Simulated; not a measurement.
# Simulated STM of Nb(100)-(2x1) missing row, part 2 of 2

Wanted: filled- and empty-state images of Nb(100)-(2x1) missing row.

Plane-wave DFT, PBE, built-in PAW (the session's first sound run).

So far, work function, upper face (eV): step 2 (relaxation) 3.58.

### 3. Images and spectra (continued)

Band density in the ca plane at fractional y = 0.000, with atoms of Nb within 0.2 Å of it.

Ten steps, logarithmic in the rise over the least value, from '0' (0.00 Å⁻³) to '9' (0.31 Å⁻³), each cell a mean:
```
00000113467999987655788854568999864211000000
00000112456889877666777755678999854210000000
00000112345677766666666655677887653210000000
00000112345566655566665555567766543210000000
00000012345556655566665555566655432100000000
00000112345666665566665565555554321100000000
00000112356788876666777776555443211000000000
00000112457999987656899976554432210000000000
00000112467999987655899865554432110000000000
00000112457999987656899975554432210000000000
00000112456898876666888876555433211000000000
00000112345677766666766666555543321000000000
00000012345566655566665555556554332100000000
00000112345556655566665555566665432110000000
00000112345666665566666555667777643210000000
00000112356788876666777655678888754210000000
00000112457999987666788855578999864210000000
00000113468999997655788754567999854211000000
```
Columns run along c (16.0 Å, from fractional 0.16 to 0.84 of the cell), rows up along a (6.6 Å). Atoms in or near the plane, at fractional coordinates: Nb at (0.36, 0.00), Nb at (0.36, 0.50), Nb at (0.50, 0.00), Nb at (0.50, 0.50), Nb at (0.63, 0.00).

By hand: a state at energy E under a flat barrier decays with κ = 0.512 √(barrier in eV) Å⁻¹. For the window at +0.05 V the mean barrier is 3.55 − (+0.03) = 3.53 eV, so κ = 0.96 Å⁻¹ for states at the zone centre; the fit gives 1.03 Å⁻¹. It is larger, as for states with momentum along the surface, which decay faster.

Over the biases and setpoints the corrugation runs from 0.88 to 1.7 Å.

### 4. Varying the input

A run with a changed input: it repeats the earlier run that gave the images with kpoints.mp_grid.grid from [10, 18, 1] to [3, 5, 1]; its output block differs too.

Contents of input.yaml:

```yaml
crystal:
  lattice:
    - [6.6, 0.0, 0.0]
    - [0.0, 3.3, 0.0]
    - [0.0, 0.0, 23.6]
  atoms:
    - { symbol: Nb, position: [0.0, 0.0, 0.3601694915] }
    - { symbol: Nb, position: [0.5, 0.0, 0.3601694915] }
    - { symbol: Nb, position: [0.25, 0.5, 0.4300847458] }
    - { symbol: Nb, position: [0.75, 0.5, 0.4300847458] }
    - { symbol: Nb, position: [0.0, 0.0, 0.4969611227] }
    - { symbol: Nb, position: [0.5, 0.0, 0.4995465248] }
    - { symbol: Nb, position: [0.2426331025, 0.5, 0.5704240289] }
    - { symbol: Nb, position: [0.7573668975, 0.5, 0.5704240289] }
    - { symbol: Nb, position: [0.0, 0.0, 0.6274865278] }
kpoints:
  mp_grid: { grid: [3, 5, 1] }
hamiltonian:
  xc: pbe
scf:
  occupations: { method: fermi_dirac, width: 0.05 }
  convergence: { dr2_threshold: 1.0e-09 }
  n_extra_bands: 20
efield:
  axis: 3
  dipole_correction: true
  ramp_position: 0.97
  ramp_width: 0.06
output:
  band_densities: [{ e_range: [-0.4, 0] }, { e_range: [0, 0.4] }]
  write_potential: true
  write_density: true
  volumetric_format: npy
```

On the command line:

```sh
> dft run input.yaml --threads 2 --pin off --max-ram 3072MiB --backend cpu --events-out ev --progress --plain --runs-dir out
```

The job ended after 35 s (2 threads of Arm Neoverse N1, shared host; peak memory 0.81 GiB; 64 s of CPU time).

| quantity | this run | earlier run | difference |
| --- | --- | --- | --- |
| work function, upper face (eV) | 3.600 | 3.552 | 0.048 |
| work function, lower face (eV) | 3.682 | 3.706 | -0.024 |
| dipole along the normal (e·Å) | 0.009844 | 0.01849 | -0.0086 |
| decay constant at -0.4 V (Å⁻¹) | 1.036 | 1.014 | 0.022 |
| decay constant at +0.4 V (Å⁻¹) | 0.9069 | 0.9304 | -0.023 |

What moves beyond 0.01 in its unit (for the dipole 0.5 % and 5e-5 e·Å): dipole along the normal (-0.00864 e·Å), work function, upper face (+0.048 eV), work function, lower face (-0.0238 eV), decay constant at +0.4 V (-0.0234 Å⁻¹) and decay constant at -0.4 V (+0.0219 Å⁻¹).

The change shows in the results, which are not taken further.

### 5. A changed input: efield.amplitude = -0.05

Another changed input: it repeats the earlier run that gave the images with efield.amplitude to -0.05; its output block differs too.

Edit input.yaml of step 4 so:

```diff
@@ -16,3 +16,3 @@
 kpoints:
-  mp_grid: { grid: [3, 5, 1] }
+  mp_grid: { grid: [10, 18, 1] }
 hamiltonian:
@@ -28,2 +28,3 @@
   ramp_width: 0.06
+  amplitude: -0.05
 output:
```

Wall time 8.1 min (2 threads); peak memory 2.5 GiB; 16 min of CPU time.

This step gave:

| Quantity | Value |
| --- | --- |
| energy at zero smearing | -40963.6348 eV |
| dipole along the normal | -0.04404 e·Å |
| decay constant at -0.4 V | 0.9918 Å⁻¹ |
| decay constant at +0.4 V | 0.9073 Å⁻¹ |

| quantity | this run | earlier run | difference |
| --- | --- | --- | --- |
| dipole along the normal (e·Å) | -0.04404 | 0.01849 | -0.063 |
| decay constant at -0.4 V (Å⁻¹) | 0.9918 | 1.014 | -0.022 |
| decay constant at +0.4 V (Å⁻¹) | 0.9073 | 0.9304 | -0.023 |

The applied field differs between the two, so the dipoles differ in any case.

Besides the dipole, what moves beyond 0.01 in its unit (for the dipole 0.5 % and 5e-5 e·Å): decay constant at +0.4 V (-0.023 Å⁻¹) and decay constant at -0.4 V (-0.0223 Å⁻¹).

### 6. Outcome

| Property | Result |
| --- | --- |
| work function | 3.55 eV |
| filled states, sample bias -0.05 V, setpoint the mean density at 4 Å | corrugation 1.7 Å, highest 1.6 Å off the nearest upper atom (Nb) |
| filled states, sample bias -0.4 V, setpoint the mean density at 4 Å | corrugation 1.3 Å, highest 1.6 Å off the nearest upper atom (Nb) |
| filled states, sample bias -1.2 V, setpoint the mean density at 2.5 Å | corrugation 1.2 Å, highest 1.6 Å off the nearest upper atom (Nb) |
| filled states, sample bias -1.2 V, setpoint the mean density at 4 Å | corrugation 0.88 Å, highest 1.6 Å off the nearest upper atom (Nb) |
| empty states, sample bias +0.05 V, setpoint the mean density at 4 Å | corrugation 1.4 Å, highest 1.6 Å off the nearest upper atom (Nb) |
| empty states, sample bias +0.4 V, setpoint the mean density at 4 Å | corrugation 1.0 Å, highest 1.6 Å off the nearest upper atom (Nb) |
| empty states, sample bias +1.2 V, setpoint the mean density at 4 Å | corrugation 0.95 Å, highest 1.6 Å off the nearest upper atom (Nb) |

What this shows: The bright spots lie over a site between the upper atoms in the filled states and over a site between the upper atoms in the empty states, with corrugations from 0.88 to 1.7 Å. Between 3 and 5 Å the density falls as exp(−2κz) with κ from 0.88 to 1.05 Å⁻¹, so the current drops by a factor of 5.8 to 8.2 per ångström. Windows of 0.1 eV or less hold few states of the mesh, so their images are sensitive to sampling. The Tersoff-Hamann model takes an s-wave tip and leaves out forces between tip and sample. Images nearer than 3 Å are at the edge of what it can describe. The in-plane cell was held at the value typed in, not relaxed. Spin-orbit coupling is left out.

[Logs are printed without paths, hosts, clocks, repeated set-up lines and the standing remarks that a program may print on its own settings, such as how far it seeks lower states.]

[Hosts, paths, dates, database ids (printed as entryN), source tags and the programs' standing remarks are cut or masked in the printed files.]
